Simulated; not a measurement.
**Rutile SnO2, supercell: relax, then compare functionals**

The script relaxes the structure on one functional and then asks how far other functionals disagree on that geometry.

Program: an electronic-structure code. Level of theory: Kohn-Sham DFT, PBEsol, PAW set soft_1, plane waves; other functionals as single points. Results are calculated unless marked as measured.

### Step 1. Starting point

The cell holds 72 atoms: 24 Sn and 48 O. Cell: a = 9.474 Å, b = 9.474 Å, c = 9.558 Å, α = 90.0°, β = 90.0°, γ = 90.0°. Rutile SnO2 (cell 4.737, 4.737, 3.186, 90, 90, 90), 2 x 2 x 3 conventional cells; positions undisplaced.

### Step 2. The script

The script builds the cell with ASE, so the structure can be rebuilt from this text. The cell is 9.4 Å or more across in its periodic directions, and the Γ point alone is taken as a first sampling. That is coarse for a crystal this narrow. Occupations are fixed because a gap is expected. The PAW files are read from a folder beside the script (unnamed code's set soft_1), and the density starts from superposed atoms. These files were made with PBE and serve the other functionals as an approximation. No cutoff is typed, so the potentials' recommended one is used (420 eV, 500 eV under r2SCAN). Relaxations have a force tolerance of 0.05 eV/Å and at most 150 steps, with the cell free. Other functionals then run as single points, where residual forces and pressure hint at how far their own minimum lies, scaled by the stiffness.

workflow.py reads:

```python
import time
import warnings
import numpy as np
from ase.neighborlist import neighbor_list
from ase.spacegroup import crystal
import dft as az

warnings.simplefilter("ignore", az.DeckWarning)
u = crystal(['Sn', 'O'], [[0, 0, 0], [0.307, 0.307, 0]],
            spacegroup=136, setting=1, cellpar=[4.737, 4.737, 3.186, 90, 90, 90])
atoms = u.repeat([2, 2, 3])
atoms.wrap()
bond_cut = {('O', 'Sn'): 2.48}  # longest bond (A)
print(f"{len(atoms)} atoms ({atoms.get_chemical_formula()}), volume {atoms.get_volume():.1f} A^3")

def setup(atoms):
    return (
        az.Crystal.from_ase(atoms)
        .calculation()
        .functional("pbesol")
        .pseudopotentials("paw", paw={"folder": "./paw"}, xc_functional="pbe")
        .kpoints(1, 1, 1)
        .occupations("fixed")
    )

def relaxed(atoms):
    steps = []
    calc = setup(atoms).relax(force_tolerance=0.05, max_steps=150, cell=True).forces()
    keep = lambda event: steps.append(event["data"]) if event["event"] == "relax_step" and event["data"].get("accepted", True) else None
    try:
        az.Session.from_yaml(calc.to_yaml()).plan(threads=4).execute(on_event=keep)
    except az.NonConvergedError as error:
        print("relaxation stopped at the step limit:", str(error).split(". ")[0])
    final = atoms.copy()
    final.set_cell(steps[-1].get("cell_ang", atoms.cell))
    final.positions = steps[-1]["positions_ang"]
    print(f"{len(steps)} steps, energy change {steps[-1]['lagrangian_ev'] - steps[0]['lagrangian_ev']:+.3f} eV, largest force component {steps[-1]['allowed_force_max_ev_ang']:.3f} eV/A", flush=True)
    return final

def gap_of(report):
    e = np.concatenate(report["eigenvalues_ev"]); f = np.concatenate(report["occupations"])
    f = f / f.max()  # a half-filled level counts on both sides, so the gap is then zero
    return e[f > 0.3].max(), e[f < 0.7].min()

free = atoms.copy()
free.set_constraint()
before = setup(free).forces().band_table().stress().run(threads=4).report
start = time.time()
final = relaxed(atoms)
final.set_constraint()
print(f"relaxation took {time.time() - start:.0f} s; cell now", final.cell.cellpar().round(3))
after = setup(final).forces().band_table().stress().run(threads=4).report
print("              F (eV/atom)  largest force  gap (eV)  P (GPa)")
for name, r in (("as built", before), ("relaxed", after)):
    homo, lumo = gap_of(r)
    print(f"{name:12s} {r['free_energy_ev'] / len(atoms):12.5f} {np.linalg.norm(r['forces_ev_ang'], axis=1).max():14.3f} {max(lumo - homo, 0):9.3f} {np.trace(r['stress_gpa']) / 3:8.2f}")

def bonds(a):
    i, j, d = neighbor_list("ijd", a, bond_cut)
    pair = np.array(["-".join(sorted(p)) for p in zip(np.array(a.symbols)[i], np.array(a.symbols)[j])])
    return {str(p): (int((pair == p).sum() // 2), round(float(d[pair == p].mean()), 3), round(float(d[pair == p].std()), 3)) for p in sorted(set(pair))}

print("bonds as built (count, mean, spread):", bonds(atoms))
print("bonds relaxed:                       ", bonds(final))
print("other functionals on the relaxed geometry")
print("    functional  rms force (eV/A)  gap (eV)  P (GPa)  time (s)")
for xc, vdw in [("revpbe", "d3bj"), ("rpbe", None), ("r2scan", "d4"), ("hse06", None)]:
    start = time.time()
    try:
        r = setup(final).functional(xc, dispersion=vdw or 'none').forces().band_table().stress().run(threads=4).report
    except az.DftError as error:
        print(xc, 'failed:', str(error)[:110])
        continue
    homo, lumo = gap_of(r)
    print(f"{xc + ('+' + vdw if vdw else ''):>14s} {np.sqrt(np.mean(np.square(r['forces_ev_ang']))):17.3f} {max(lumo - homo, 0):9.3f} {np.trace(r['stress_gpa']) / 3:8.2f} {time.time() - start:9.1f}", flush=True)
```

On the command line:

```console
$ python workflow.py
```

What it wrote:

```text
72 atoms (O48Sn24), volume 857.9 A^3
8 steps, energy change -0.237 eV, largest force component 0.000 eV/A
relaxation took 39 s; cell now [ 9.522  9.522  9.643 90.    90.    90.   ]
              F (eV/atom)  largest force  gap (eV)  P (GPa)
as built      -2357.18574          0.181     1.171     4.35
relaxed       -2357.18904          0.000     0.927     0.00
bonds as built (count, mean, spread): {'O-Sn': (144, 2.053, 0.002)}
bonds relaxed:                        {'O-Sn': (144, 2.067, 0.003)}
other functionals on the relaxed geometry
    functional  rms force (eV/A)  gap (eV)  P (GPa)  time (s)
   revpbe+d3bj             0.046     1.092     3.46       7.2
          rpbe             0.042     1.116    10.55       7.2
     r2scan+d4             0.016     1.713    -2.74      15.4
         hse06             0.011     2.800    -2.77     198.2
```

Elapsed: 4.7 min, on 4 threads of Arm Neoverse V2, shared host; peak memory 3 GiB; 18 min of CPU time.

### Step 3. What the run shows

```csv
cell as run,before,after,change
a (Å),9.474,9.522,+0.5 %
b (Å),9.474,9.522,+0.5 %
c (Å),9.558,9.643,+0.9 %
volume (Å³/atom),11.92,12.14,+1.9 %
```

### Step 4. Outcome

| Item | Value |
| --- | --- |
| energy gained by relaxing | 3.30 meV/atom |
| largest force | 0.18 → 8.0e-5 eV/Å |
| gap on the mesh | 1.17 → 0.927 eV |
| pressure | 4.35 → 0.00 GPa |
| residual force on the relaxed geometry | 0.011 eV/Å (HSE06) to 0.046 eV/Å (revpbe+D3(BJ)) |
| gap under the other functionals | 1.09 eV (revpbe+D3(BJ)) to 2.80 eV (HSE06) |
| pressure under the other functionals | -2.8 GPa (HSE06) to 10.6 GPa (RPBE), against 0.0 GPa for the relaxing one |

What this shows: Relaxing lowers the energy by 3.30 meV/atom over 8 accepted steps, the start counted. The cell grew by 1.9 % in volume. Mean bond lengths within the typed cutoffs (spread in brackets): O-Sn 2.053 (0.002) → 2.067 (0.003) Å. Relaxing narrows the gap by 0.24 eV. On that geometry revpbe+D3(BJ) leaves the largest residual forces, 0.046 eV/Å r.m.s. against 4.0e-5 for the functional that relaxed it. The other functionals move the gap by up to 1.9 eV, against 0.24 eV for the relaxation. Unless the band edges fold onto the sampled k-points, the gap at this level is narrower than the printed one, by up to an eV in wide bands, and a small gap may close. Local and semilocal functionals put gaps too low. The files' partial waves and projectors were made with PBE, which enters the differences between functionals, as does r2SCAN's higher cutoff. The hybrid runs on one k-point, and its convergence with cell size wasn't tested, so its results are rough. The k-sampling is coarse for a crystal this narrow and wasn't tested: pressures can be off by a GPa or more, gaps can be off by tenths of an eV or more and small forces by their own size; differences on the same mesh are the more reliable part, a hybrid's apart. The cell was relaxed on a coarse mesh, which biases the volume. Notices that the program raised in these runs, those on memory apart (the script silences some of them): stress exchange threshold loose and stress SCF threshold loose.

[Logs are printed without paths, hosts, clocks, repeated set-up lines and the standing remarks that a program may print on its own settings, such as how far it seeks lower states.]

[Hosts, paths, dates, database ids (printed as entryN), source tags and the programs' standing remarks are cut or masked in the printed files.]

[Scripts of this kind were picked in part by their result: those with far moves, changed bonds, near-zero gaps or large misses at database cells are mostly left out.]
